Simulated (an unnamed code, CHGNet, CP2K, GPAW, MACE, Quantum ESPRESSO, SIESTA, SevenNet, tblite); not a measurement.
# GPAW on the unslipped end of a generalised stacking fault on (110) of a KCl-RbCl solid solution (80 atoms): settings against a plane-wave reference

How do the settings of GPAW change the result for the unslipped end of a generalised stacking fault on (110) of a KCl-RbCl solid solution (80 atoms)? A plane-wave run serves as the yardstick.

Calculated with GPAW 26.7.0; the method is named at each step.

### Step 1. Set-up

The cell holds 80 atoms: 13 Rb, 40 Cl and 27 K. Cell: a = 7.339 Å, b = 10.379 Å, c = 26.049 Å, α = 90.0°, β = 90.0°, γ = 90.0°. CsCl-type KCl lattice (a = 3.6697 Å, the value set for the mixture), cell with z along [110], 2 x 2 x 5 periods; the third cell vector is tilted by 0.000 of [001] and lengthened by 0.1 Å, so the stacking has no slip; displaced by a Gaussian of 0.01 Å; 13 of 40 K sites given to Rb at random (lattice constant by Vegard's rule between KCl and RbCl). Then every atom was moved at random, 0.03 Å r.m.s. a Cartesian component. The structure's axis is c.

The yardstick, on the same geometry:

* method: Kohn-Sham DFT, PBE, SSSP efficiency 1.3.0 pseudopotentials, plane waves (Quantum ESPRESSO 7.5); sssp-pbe-1.3.0-efficiency, cutoffs 45/360 Ry, Γ point
* r.m.s. force component: 0.1329 eV/Å
* longest force: 0.5355 eV/Å
* pressure: 5.386 GPa
* gap (highest filled to lowest empty level): 5.506 eV
* time: 11 min on 4 MPI ranks of Arm Neoverse V1, shared host
* CPU time: 44 min

### Step 2. PBE, LCAO dzp, h 0.2 Å

Method: Kohn-Sham DFT, PBE, PAW, atomic orbitals (dzp).

Input file run.py:

```python
import numpy as np
from ase.io import read
from gpaw import GPAW, FermiDirac

atoms = read("structure.xyz")
atoms.calc = GPAW(
    mode="lcao",
    basis="dzp",
    h=0.2,
    xc="PBE",
    kpts={"size": (1, 1, 1), "gamma": True},
    occupations=FermiDirac(0.05),
    maxiter=200,
    symmetry={"point_group": False},
    txt="gpaw.txt",
)
energy = atoms.get_potential_energy(force_consistent=True)
forces = atoms.get_forces()
print(f"energy {energy:.6f} eV")
print("forces (eV/A)")
for i, (a, f) in enumerate(zip(atoms, forces)):
    print(f"{i:4d} {a.symbol:2s} {f[0]:10.5f} {f[1]:10.5f} {f[2]:10.5f}")
print(f"Fermi level {atoms.calc.get_fermi_level():.4f} eV")
for k in range(len(atoms.calc.get_ibz_k_points())):
    for s in range(atoms.calc.get_number_of_spins()):
        e = atoms.calc.get_eigenvalues(kpt=k, spin=s)
        n = np.searchsorted(e, atoms.calc.get_fermi_level())
        print(f"k {k} spin {s} levels about the Fermi level:", np.round(e[max(n - 6, 0):n], 4).tolist(), "|", np.round(e[n:n + 6], 4).tolist())
```

Input file structure.xyz:

```xyz
80
Lattice="7.33940 0.00000 0.00000 0.00000 10.37948 0.00000 0.00000 0.00000 26.04870" Properties=species:S:1:pos:R:3 pbc="T T T"
Rb 0.06539 0.01495 25.92497
Cl 1.83698 0.02439 2.56111
K 3.64687 0.02429 25.89814
Cl 5.53552 10.36869 2.61112
K 7.32112 5.20323 25.90726
Cl 1.79133 5.16109 2.55303
K 3.57267 5.19317 25.93018
Cl 5.51827 5.15891 2.57543
K 7.33089 2.57619 2.55355
Cl 1.87720 2.57037 5.18812
Rb 3.68276 2.58792 2.62701
Cl 5.50374 2.54619 5.15165
K 7.30674 10.36796 5.17327
Cl 1.82964 0.05387 7.74402
Rb 3.69091 0.01505 5.20609
Cl 5.47637 10.37242 7.77788
K 0.01945 7.74548 2.66504
Cl 1.81210 7.80402 5.21886
K 3.67374 7.85758 2.59002
Cl 5.53405 7.82685 5.19776
K 7.33147 5.24787 5.18083
Cl 1.85885 5.21226 7.79638
K 3.66838 5.23261 5.15374
Cl 5.55306 5.20230 7.85316
K 7.32237 2.53623 7.86983
Cl 1.86157 2.64832 10.35097
K 3.73854 2.61532 7.80836
Cl 5.47218 2.63525 10.40385
Rb 7.30571 10.33163 10.36738
Cl 1.86340 0.07131 12.97408
Rb 3.61282 0.02066 10.38223
Cl 5.50477 10.35623 12.96157
K 7.30652 7.81139 7.77111
Cl 1.75081 7.79727 10.38067
Rb 3.69509 7.71766 7.80237
Cl 5.52716 7.80506 10.35149
K 0.04316 5.21745 10.40072
Cl 1.79074 5.21133 12.93214
K 3.71352 5.16763 10.39604
Cl 5.46917 5.15009 12.92510
Rb 7.29580 2.58636 12.97850
Cl 1.87023 2.56954 15.58103
K 3.65341 2.64210 12.93683
Cl 5.50088 2.63172 15.53727
K 0.04851 10.28741 15.56618
Cl 1.84028 0.01899 18.17861
K 3.62713 0.04432 15.55811
Cl 5.51270 10.37657 18.16558
K 7.30094 7.77247 12.98163
Cl 1.87045 7.78679 15.54925
K 3.67748 7.79302 12.99023
Cl 5.52576 7.78523 15.60421
K 7.30072 5.14729 15.53284
Cl 1.82068 5.16649 18.10932
Rb 3.69025 5.18372 15.53388
Cl 5.55541 5.20697 18.15516
[... 20 atom lines left out ...]
K 7.31063 7.79893 23.32791
Cl 1.84006 7.80537 25.92653
Rb 3.71175 7.76053 23.31489
Cl 5.51204 7.77298 25.86454
```

Run with:

```console
OMP_NUM_THREADS=1 python run.py > output.txt
```

Output:

```text
energy -235.332868 eV
forces (eV/A)
   0 Rb   -0.23646   -0.08687    0.13935
   1 Cl   -0.06960   -0.17469   -0.06793
   2 K     0.17151    0.02102    0.01243
   3 Cl    0.09206   -0.18680   -0.25523
   4 K    -0.09048    0.00345    0.10251
   5 Cl    0.03225    0.22072   -0.01994
   6 K     0.15297    0.02202    0.17548
   7 Cl   -0.00503    0.27159   -0.05533
   8 K     0.04479    0.03643   -0.03679
   9 Cl   -0.37673    0.28365    0.18863
  10 Rb   -0.03088   -0.02026   -0.28625
  11 Cl    0.36325    0.35743    0.29358
  12 K     0.15564    0.13684   -0.05242
  13 Cl   -0.18033   -0.05474    0.03235
  14 Rb   -0.16028   -0.09250   -0.03185
  15 Cl    0.22983    0.09425   -0.01722
  16 K    -0.03380   -0.05621   -0.24826
  17 Cl   -0.02785   -0.12723   -0.19596
  18 K     0.01921   -0.00528   -0.17238
  19 Cl    0.05476   -0.28801   -0.14112
  20 K     0.03913   -0.29826    0.11433
  21 Cl   -0.15841   -0.20767   -0.08693
  22 K     0.00191   -0.06536   -0.04757
  23 Cl    0.09705   -0.19680   -0.22885
[...]
72 K    -0.09201   -0.19094    0.01772
  73 Cl    0.03456    0.07540    0.01994
  74 K     0.06900   -0.16682    0.03626
  75 Cl   -0.02872    0.08845    0.06189
  76 K     0.11196   -0.02204    0.02234
  77 Cl    0.04030   -0.17803    0.23218
  78 Rb   -0.20722   -0.03502    0.06972
  79 Cl    0.03881   -0.05456    0.44363
Fermi level 4.6279 eV
k 0 spin 0 levels about the Fermi level: [2.2968, 2.3157, 2.3206, 2.3282, 2.3554, 2.4041] | [7.7167, 8.214, 8.3185, 9.0804, 9.1865, 9.2417]
```

gpaw.txt:

```text
Input parameters:
  mode=LCAO(),
  basis={'default': 'dzp'},
  h=0.2,
  kpts=MonkhorstPack(size=(1, 1, 1), gamma=True),
  maxiter=200,
  occupations=Occupations(name='fermi-dirac', width=0.05, fixmagmom=False),
  symmetry=Symmetry(point_group=False),
  xc=XC(name='PBE')
Unit cell  # Å
| periodic |        x |         y |         z |   lengths |    angles |
|----------|----------|-----------|-----------|-----------|-----------|
|      yes | 7.339400 |  0.000000 |  0.000000 |  7.339400 | 90.000000 |
|      yes | 0.000000 | 10.379480 |  0.000000 | 10.379480 | 90.000000 |
|      yes | 0.000000 |  0.000000 | 26.048700 | 26.048700 | 90.000000 |
Number of symmetries: 1
Symmetry operations  # r_c * U_cc + t_c -> r_c
|   | kind |            matrix            |
|---|------|------------------------------|
| 0 |  E   |  1, 0, 0,  0, 1, 0,  0, 0, 1 |
BZ-sampling:
  Number of BZ points: 1
  Number of IBZ points: 1
  Monkhorst-Pack size: [1, 1, 1]
  Monkhorst-Pack shift: [0, 0, 0]
[... lines left out ...]
        l=1, rc=13.1094 Bohr: p-type Gaussian polarization
      Number of RI-basis functions 0
Reference energy: -1998862.394227  # eV
eigensolver:
density mixing:
  MSR1-Mixer
occupation numbers:
  Fermi-Dirac:
    width: 0.0500  # eV
FastPoissonSolver using
    Stencil: 6*3+1=19 point O(h^6) finite-difference Laplacian
xc functional:
  name: PBE with 2 nearest neighbor stencil
interpolation: tri-quintic # 5. degree polynomial
convergence criteria:
- Maximum [total energy] change in last 3 cyles: 0.0005 eV / valence electron
- Maximum integral of absolute [dens]ity change: 0.0001 electrons / valence electron
- Maximum integral of absolute [eigenst]ate change: 4e-08 eV^2 / valence electron
maximum number of iterations: 200
SCF iterations
|iter     |      energy | eigst |  dens |
|---------|-------------|-------|-------|
|iter:   1| -241.370229 |      c|       |
|iter:   2| -240.278595 |      c| -1.41 |
|iter:   3| -235.346446 |      c| -1.44 |
|iter:   4| -235.328517 |      c| -1.86 |
|iter:   5| -235.332908c|      c| -2.31 |
|iter:   6| -235.332861c|      c| -3.45 |
|iter:   7| -235.332868c|      c| -4.19c|
Converged in 7 steps
Energy contributions relative to reference atoms: (reference = -1998862.394227)
Energy contributions:
  Kinetic:         688.381276
  Coulomb:        -592.106504
  Zero:              5.369232
  External:          0.000000
  Xc:             -336.976872
  Entropy:           0.000000
  Spinorbit:         0.000000
  ----------------------------
  Free energy:    -235.332868
  Extrapolated:   -235.332868
dipole moment: (158.149553, 2.165280, 630.641988)  # |e|*Ang
Fermi level: 4.628
Eigenvalues  # (at kpt = [0.000, 0.000, 0.000])
| band index |      eig [eV] | occ [0-2] |
|------------|---------------|-----------|
|          0 |       -26.010 |     2.000 |
|        ... |               |           |
|        312 |         2.277 |     2.000 |
|        313 |         2.286 |     2.000 |
[...]
|        327 |         9.318 |     0.000 |
|        ... |               |           |
|        359 |        11.265 |     0.000 |
Gap: 5.313 eV
Transition (v -> c):
  (s=0, k=0, n=319, [0.00, 0.00, 0.00]) -> (s=0, k=0, n=320, [0.00, 0.00, 0.00])
No difference between direct/indirect transitions
```

Hardware: 1 thread of Arm Neoverse V1, shared host.

Banners, paths, timers and routine set-up lines are dropped from the logs unmarked, and long logs keep their key lines alone; longer cuts are marked.

Against the reference:

```
r.m.s. force component                           : 0.1444 eV/Å
r.m.s. difference of force components            : 33 meV/Å
longest difference of force vectors              : 131.4 meV/Å
force difference over r.m.s. force               : 24.83 %
slope of forces against the reference's          : 1.059
correlation of force components                  : 0.9751
gap (highest filled to lowest empty level) : 5.313 eV
gap difference                                   : -0.1934 eV
```

Length of the force difference by element (eV/Å):

```tsv
element	atoms	mean	most
Cl	40	0.035	0.077
K	27	0.071	0.13
Rb	13	0.056	0.091
```

Levels nearest the highest filled one (eV from it): -0.11, -0.09, -0.08, -0.08, -0.05, 0.00, 5.31, 5.81, 5.91, 6.68, 6.78, 6.84.

Local excerpt of 9 atoms (numbers count through the whole input) about Cl12, which bears the longest force; x, y, z are measured from there.

```tsv
atom	x	y	z	distance (Å)	bonds	Fx	Fy	Fz (eV/Å)
Cl12	0.00	0.00	0.00	0.00	8	0.363	0.357	0.294
Rb11	-1.82	0.04	-2.52	3.11	8	-0.031	-0.020	-0.286
Rb15	-1.81	-2.53	0.05	3.11	8	-0.160	-0.092	-0.032
K13	1.80	-2.56	0.02	3.13	8	0.156	0.137	-0.052
K9	1.83	0.03	-2.60	3.18	8	0.045	0.036	-0.037
K27	-1.77	0.07	2.66	3.19	8	-0.136	0.168	-0.158
K23	-1.84	2.69	0.00	3.25	8	0.002	-0.065	-0.048
K21	1.83	2.70	0.03	3.26	8	0.039	-0.298	0.114
K25	1.82	-0.01	2.72	3.27	8	0.130	0.090	-0.176
```

Atoms are counted from 1 here, from 0 in the log.

Forces lie 25 % from the reference's.

### Step 3. PBE, LCAO szp(dzp), h 0.2 Å

Method: Kohn-Sham DFT, PBE, PAW, atomic orbitals (szp(dzp)).

run.py, as its differences from that of step 2:

```diff
@@ -7,3 +7,3 @@
     mode="lcao",
-    basis="dzp",
+    basis="szp(dzp)",
     h=0.2,
```

structure.xyz is that of step 2.

Output:

```text
energy -220.718464 eV
forces (eV/A)
   0 Rb   -0.24597   -0.16058    0.16440
   1 Cl   -0.07763   -0.18457   -0.07278
   2 K     0.17664    0.02539    0.01828
   3 Cl    0.10649   -0.19921   -0.28108
   4 K    -0.16102    0.00145    0.11182
   5 Cl    0.03317    0.23292   -0.02463
   6 K     0.09491    0.06635    0.26972
   7 Cl   -0.00194    0.28911   -0.06620
   8 K     0.04252    0.05124   -0.12985
   9 Cl   -0.41862    0.30415    0.19896
  10 Rb    0.01121   -0.01526   -0.30162
  11 Cl    0.39792    0.38084    0.31197
  12 K     0.17273    0.17881   -0.09466
  13 Cl   -0.19924   -0.05222    0.01962
  14 Rb   -0.20979   -0.11467    0.07969
  15 Cl    0.24985    0.10697   -0.02988
  16 K    -0.00171   -0.15189   -0.23112
  17 Cl   -0.04173   -0.13373   -0.21114
  18 K     0.07596    0.09070   -0.25292
  19 Cl    0.06210   -0.30718   -0.15540
  20 K     0.04690   -0.42383    0.24076
  21 Cl   -0.17166   -0.22261   -0.09075
  22 K    -0.04054    0.00411   -0.11746
  23 Cl    0.11422   -0.21523   -0.23565
[...]
72 K    -0.06023   -0.23717    0.00855
  73 Cl    0.02988    0.08731    0.01791
  74 K     0.12685   -0.10414    0.07263
  75 Cl   -0.03482    0.09701    0.06514
  76 K     0.13473   -0.03367    0.05237
  77 Cl    0.03387   -0.19244    0.24222
  78 Rb   -0.16517   -0.04918    0.01288
  79 Cl    0.03334   -0.05837    0.47631
Fermi level 4.6447 eV
k 0 spin 0 levels about the Fermi level: [2.7076, 2.7169, 2.7341, 2.7444, 2.7495, 2.8022] | [7.8559, 8.3675, 8.4702, 9.4368, 9.4505, 9.4838]
```

gpaw.txt:

```text
Input parameters:
  mode=LCAO(),
  basis={'default': 'szp(dzp)'},
  h=0.2,
  kpts=MonkhorstPack(size=(1, 1, 1), gamma=True),
  maxiter=200,
  occupations=Occupations(name='fermi-dirac', width=0.05, fixmagmom=False),
  symmetry=Symmetry(point_group=False),
  xc=XC(name='PBE')
Unit cell  # Å
| periodic |        x |         y |         z |   lengths |    angles |
[... lines left out ...]
  Fermi-Dirac:
[... lines left out ...]
convergence criteria:
- Maximum [total energy] change in last 3 cyles: 0.0005 eV / valence electron
[... lines left out ...]
Converged in 7 steps
[... lines left out ...]
  Free energy:    -220.718464
  Extrapolated:   -220.718464
dipole moment: (158.362809, 2.164847, 630.814709)  # |e|*Ang
Fermi level: 4.645
Eigenvalues  # (at kpt = [0.000, 0.000, 0.000])
| band index |      eig [eV] | occ [0-2] |
|------------|---------------|-----------|
|          0 |       -26.163 |     2.000 |
|        ... |               |           |
|        312 |         2.661 |     2.000 |
|        313 |         2.706 |     2.000 |
[...]
|        327 |         9.611 |     0.000 |
|        ... |               |           |
|        359 |        11.952 |     0.000 |
Gap: 5.054 eV
Transition (v -> c):
  (s=0, k=0, n=319, [0.00, 0.00, 0.00]) -> (s=0, k=0, n=320, [0.00, 0.00, 0.00])
No difference between direct/indirect transitions
```

Against the reference:

| Item | Value |
| --- | --- |
| r.m.s. force component | 0.1627 eV/Å |
| r.m.s. difference of force components | 68.94 meV/Å |
| longest difference of force vectors | 273 meV/Å |
| force difference over r.m.s. force | 51.88 % |
| slope of forces against the reference's | 1.115 |
| correlation of force components | 0.9106 |
| gap (highest filled to lowest empty level) | 5.054 eV |
| gap difference | -0.4523 eV |

This is a coarse setting, run to see what it loses.

Against the first run (25 %), the force difference from the reference is 52 %, with 800 basis functions against 1280: the smaller basis costs accuracy.

### Step 4. PBE, LCAO dzp, h 0.2 Å, other mixer settings

Method: Kohn-Sham DFT, PBE, PAW, atomic orbitals (dzp).

run.py, as its differences from that of step 3:

```diff
@@ -2,3 +2,3 @@
 from ase.io import read
-from gpaw import GPAW, FermiDirac
+from gpaw import GPAW, FermiDirac, Mixer
 
@@ -7,3 +7,3 @@
     mode="lcao",
-    basis="szp(dzp)",
+    basis="dzp",
     h=0.2,
@@ -12,2 +12,3 @@
     occupations=FermiDirac(0.05),
+    mixer=Mixer(0.03, 7, 100),
     maxiter=200,
```

structure.xyz is that of step 3.

Output:

```text
energy -235.332873 eV
forces (eV/A)
   0 Rb   -0.23653   -0.08666    0.13933
   1 Cl   -0.06923   -0.17376   -0.06813
   2 K     0.17149    0.02102    0.01304
   3 Cl    0.09148   -0.18592   -0.25656
   4 K    -0.08994    0.00339    0.10280
   5 Cl    0.03278    0.21952   -0.02003
[...]
77 Cl    0.04019   -0.17675    0.23043
  78 Rb   -0.20759   -0.03538    0.06948
  79 Cl    0.03879   -0.05362    0.44166
Fermi level 4.6279 eV
k 0 spin 0 levels about the Fermi level: [2.2969, 2.3157, 2.3206, 2.328, 2.3552, 2.4038] | [7.717, 8.2144, 8.3189, 9.0808, 9.1871, 9.2423]
```

gpaw.txt:

```text
Input parameters:
  mode=LCAO(),
  basis={'default': 'dzp'},
  h=0.2,
  kpts=MonkhorstPack(size=(1, 1, 1), gamma=True),
  maxiter=200,
[... lines left out ...]
  occupations=Occupations(name='fermi-dirac', width=0.05, fixmagmom=False),
[... lines left out ...]
  Fermi-Dirac:
[... lines left out ...]
convergence criteria:
- Maximum [total energy] change in last 3 cyles: 0.0005 eV / valence electron
[... lines left out ...]
Converged in 11 steps
[... lines left out ...]
  Free energy:    -235.332873
[... lines left out ...]
Fermi level: 4.628
[... lines left out ...]
|        ... |               |           |
|        359 |        11.265 |     0.000 |
Gap: 5.313 eV
Transition (v -> c):
  (s=0, k=0, n=319, [0.00, 0.00, 0.00]) -> (s=0, k=0, n=320, [0.00, 0.00, 0.00])
No difference between direct/indirect transitions
```

Numbers from this run, and their distance from the reference:

```
r.m.s. force component                           : 0.144 eV/Å
r.m.s. difference of force components            : 32.87 meV/Å
longest difference of force vectors              : 131.3 meV/Å
force difference over r.m.s. force               : 24.73 %
slope of forces against the reference's          : 1.057
correlation of force components                  : 0.975
gap (highest filled to lowest empty level) : 5.313 eV
gap difference                                   : -0.1928 eV
energy less the same-level run's                 : -0.0001 meV/atom
r.m.s. force difference from the same-level run  : 0.95 meV/Å
```

Against the first run (25 %), the force difference from the reference is 25 % (11 SCF steps against 7): another solver or mixer reaches the same state.

### Step 5. All runs compared

Differences are against the plane-wave reference, forces as r.m.s. over components; share is that over the reference's r.m.s. force, slope the least-squares factor from reference forces to these. Total energies of different programs have different zeros and aren't compared.

```tsv
run	Δ force, r.m.s. (meV/Å)	share (%)	slope	Δ gap (eV)	cores	CPU time	memory (GiB)
reference	-	-	-	-	4	44 min	5.1
GPAW PBE, LCAO dzp, h 0.2 Å	33.0	24.8	1.059	-0.193	1	-	-
GPAW PBE, LCAO szp(dzp), h 0.2 Å (coarse)	68.9	51.9	1.115	-0.452	1	-	-
GPAW PBE, LCAO dzp, h 0.2 Å, other mixer settings	32.9	24.7	1.057	-0.193	1	-	-
```

Rows marked coarse were listed beforehand as settings not expected to be converged; some can still land near the reference.

CPU time is summed over cores on a shared host, where runs went side by side, so it is rough. Memory under MPI is the largest rank's times the ranks.

Within one program, basis, potentials and functional, energies share a zero. Each run against its twin at the usual cutoff or grid and solver:

```tsv
run	twin	Δ energy (meV/atom)	Δ force, r.m.s. (meV/Å)
GPAW PBE, LCAO dzp, h 0.2 Å, other mixer settings	LCAO dzp, h 0.2 Å	-1.0e-4	0.95
```

### Step 6. Summary of results

```yaml
nearest_in_forces: a tie at 25 % of 2 runs: GPAW PBE, LCAO dzp, h 0.2 Å; GPAW PBE, LCAO dzp, h 0.2 Å, other mixer settings
```

What this shows: The PBE runs in local orbitals, coarse settings apart, differ by 25 % in each run; basis, grid and potentials can all enter. Runs with settings chosen to be coarse differ by 52 % (GPAW PBE, LCAO szp(dzp), h 0.2 Å), their programs' other errors included. Of the electronic-structure runs, GPAW PBE, LCAO dzp, h 0.2 Å, other mixer settings is among the nearest, at 25 %. At the same functional, gaps differ from the reference's 5.51 eV by between -0.45 and -0.19 eV. These are spacings on the run's k-points, which needn't hold the band edges. The host structure and its lattice constant were typed by rule, without a check against the phase diagram. The reference's pressure of 5.4 GPa says that the cell would expand at this level of theory. The electronic-structure runs sample only Γ, in a cell whose shortest periodic width is 7 Å.

[Also dropped from logs without a mark: logging warnings of Python, and SIESTA's first energy breakdown and zero terms.]

[Logs are printed without paths, hosts, clocks, repeated set-up lines and the standing remarks that a program may print on its own settings, such as how far it seeks lower states.]

[Hosts, paths, dates, database ids (printed as entryN), source tags and the programs' standing remarks are cut or masked in the printed files.]
